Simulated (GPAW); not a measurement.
## Y2COS MXene monolayer: dipole along the normal against field, fitted and tested on a withheld row

System: Y2COS MXene monolayer, 1 S, 2 Y, 1 C and 1 O in the cell. Cell as run: a = 3.608, b = 3.608, c = 23.508 Å, angles 90.0, 90.0, 120.0°, 5 atoms. From the study “Y2COS MXene monolayer in an electric field”.

Method: GPAW, PAW setups; layer in a repeated cell with vacuum, relaxation of atoms and in-plane cell; induced dipole against applied field (GPAW 26.7.0). Settings shared by all rows: cutoff 500 eV. The relaxation of atoms and cell ran in a fully periodic cell without the dipole layer, so the atoms of this polar layer felt a small spurious field. The layer's cell and atoms come from the relaxation; spin-orbit coupling and temperature are left out.

Results; the value marked ? is withheld:

```csv
field (V/Å),dipole along the normal (e·Å)
-0.2,0.0152
-0.1,0.0584
-0.05,0.0800
0,0.1015
0.05,0.1231
0.1,?
0.2,0.1878
0.3,0.2309
```

**Question.** What dipole along the normal should the row at field = 0.1 V/Å hold? Fit a suitable law to the other rows.

**Law.** In a weak field the induced dipole is proportional to the field, so the points should lie on a straight line whose intercept is the permanent dipole. In symbols, p = c0 + c1 F, with dipole along the normal in e·Å.

**Fit.** Least squares on 7 rows: the means are 0.0285714 for F and 0.113843 for the value; the sums about the means are Sxx = 0.179286 and Sxy = 0.0773364. So c1 = Sxy/Sxx = 0.431359 and c0 = 0.113843 − c1 × 0.0285714 = 0.101518.

```csv
field (V/Å),computed,fit,computed − fit
-0.2,0.0152,0.01525,-0.00005
-0.1,0.0584,0.05838,0.00002
-0.05,0.0800,0.07995,0.00005
0,0.1015,0.10152,-0.00002
0.05,0.1231,0.12309,0.00001
0.2,0.1878,0.18779,0.00001
0.3,0.2309,0.23093,-0.00003
```

The slope, 0.431 e Å²/V, is the response of the cell; times 14.40 eV Å it is a polarisability volume α of 6.21 Å³. Over the cell's area of 11.28 Å², 4πα/A = 6.92 Å, which in a slab model is d (1 − 1/ε).

**Prediction.** At field = 0.1 V/Å the law predicts 0.14465 e·Å. The computed value is 0.1447 e·Å, within one unit of its last digit of the prediction. The row lies between fitted rows, so this is an interpolation. The miss is of the size of the rounding of the printed values.

Measured cost of this study's runs, whether or not they are used above (GPAW, whole script, PBE, Y2CSO, 5 atoms, k-mesh 9×9, cutoff 500 eV): 8 runs, 63 s to 3.1 min each, on 1 thread of Arm Neoverse V1, shared host.

[Logs are printed without paths, hosts, clocks, repeated set-up lines and the standing remarks that a program may print on its own settings, such as how far it seeks lower states.]

[Hosts, paths, dates, database ids (printed as entryN), source tags and the programs' standing remarks are cut or masked in the printed files.]
